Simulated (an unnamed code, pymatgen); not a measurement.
# What cell gives these lines?

A single-phase powder gives the lines below with neutrons of λ = 1.594 Å. It contains Y, P and Be. Its calculated density is 3.78 g/cm³.

The pattern is calculated, not measured: kinematic powder neutron diffraction, constant wavelength, bound coherent scattering lengths of natural elements, Lorentz factor 1/(sin² θ cos θ), nuclear scattering alone (pymatgen; isotropic B of 1.04 Å² (Y), 1.29 Å² (P) and 1.52 Å² (Be)). Listed are lines of intensity 0.1 or more between 5° and 90°.

| 2θ (°) | I |
| --- | --- |
| 15.408 | 32.4 |
| 27.239 | 0.6 |
| 31.104 | 16.4 |
| 35.193 | 76.9 |
| 37.234 | 0.9 |
| 40.515 | 100.0 |
| 47.428 | 0.3 |
| 47.667 | 21.8 |
| 49.277 | 42.5 |
| 53.676 | 67.5 |
| 56.192 | 8.7 |
| 61.220 | 0.3 |
| 61.791 | 69.7 |
| 62.756 | 0.3 |
| 63.347 | 15.5 |
| 64.855 | 20.7 |
| 65.822 | 44.8 |
| 74.403 | 0.4 |
| 74.586 | 18.6 |
| 77.227 | 0.1 |
| 79.356 | 31.6 |
| 80.198 | 2.7 |
| 81.445 | 3.9 |
| 84.179 | 2.5 |
| 85.768 | 0.1 |
| 87.126 | 0.3 |
| 87.654 | 8.4 |
| 89.011 | 46.3 |
| 89.890 | 13.0 |

**Task.** Index the lines, give the cell and say what the absences tell of the space group.

A cell with tetragonal axes accounts for every line: 1/d² = (h² + k²)/a² + l²/c². Least squares over the listed lines gives 1/a² = 0.080219 and 1/c² = 0.007073 Å⁻².

| 2θ (°) | 1/d² obs | hkl | 1/d² calc |
| --- | --- | --- | --- |
| 15.408 | 0.02829 | 002 | 0.02829 |
| 27.239 | 0.08729 | 101 | 0.08729 |
| 31.104 | 0.11317 | 004 | 0.11317 |
| 35.193 | 0.14388 | 103 | 0.14388 |
| 37.234 | 0.16044 | 110 | 0.16044 |
| 40.515 | 0.18873 | 112 | 0.18873 |
| 47.428 | 0.25463 | 006 | 0.25463 |
| 47.667 | 0.25705 | 105 | 0.25705 |
| 49.277 | 0.27361 | 114 | 0.27361 |
| 53.676 | 0.32088 | 200 | 0.32088 |
| 56.192 | 0.34917 | 202 | 0.34917 |
| 61.220 | 0.40817 | 211 | 0.40817 |
| 61.791 | 0.41507 | 116 | 0.41507 |
| 62.756 | 0.42680 | 107 | 0.42680 |

(The table shows the first 14 lines; the rest index alike.) Cell: a = 3.5307 Å, c = 11.8904 Å; volume 148.2 Å³.

All indices obey h+k+l=2n, so the lattice is body-centred (I). The space group sets no further condition on zones or rows. Absences alone leave I4, I-4, I4/m, I422, I4mm, I-4m2, I-42m and I4/mmm; intensities must choose among them.

The cell's mass is ρV/1.6605 = 338 u, which 2 × YBe2P2 (168.88 u each) matches.

The pattern was computed from this structure, YBe2P2, I4/mmm (no. 139):

| site | atom | x | y | z |
| --- | --- | --- | --- | --- |
| 2a | Y | 0 | 0 | 0 |
| 4e | P | 1/2 | 1/2 | 0.1370 |
| 4d | Be | 1/2 | 0 | 1/4 |

The structure is made up (other elements in a known structure type) and was relaxed with DFT (PBE) in that symmetry; it need not be stable.

What the underlying runs cost (YBe2P2), all on 4 threads of Intel Xeon Gold 6455B (Sapphire Rapids), shared host:

| program | run | level | atoms | k-mesh | cutoff | wall time |
| --- | --- | --- | --- | --- | --- | --- |
| pymatgen | neutron powder pattern | – | – | – | – | 1.1 s |
| unnamed code | cell relaxation | PBE | 5 | 10×10×10 | 420 eV | 16 s |

[A formula made up here can match a known compound.]
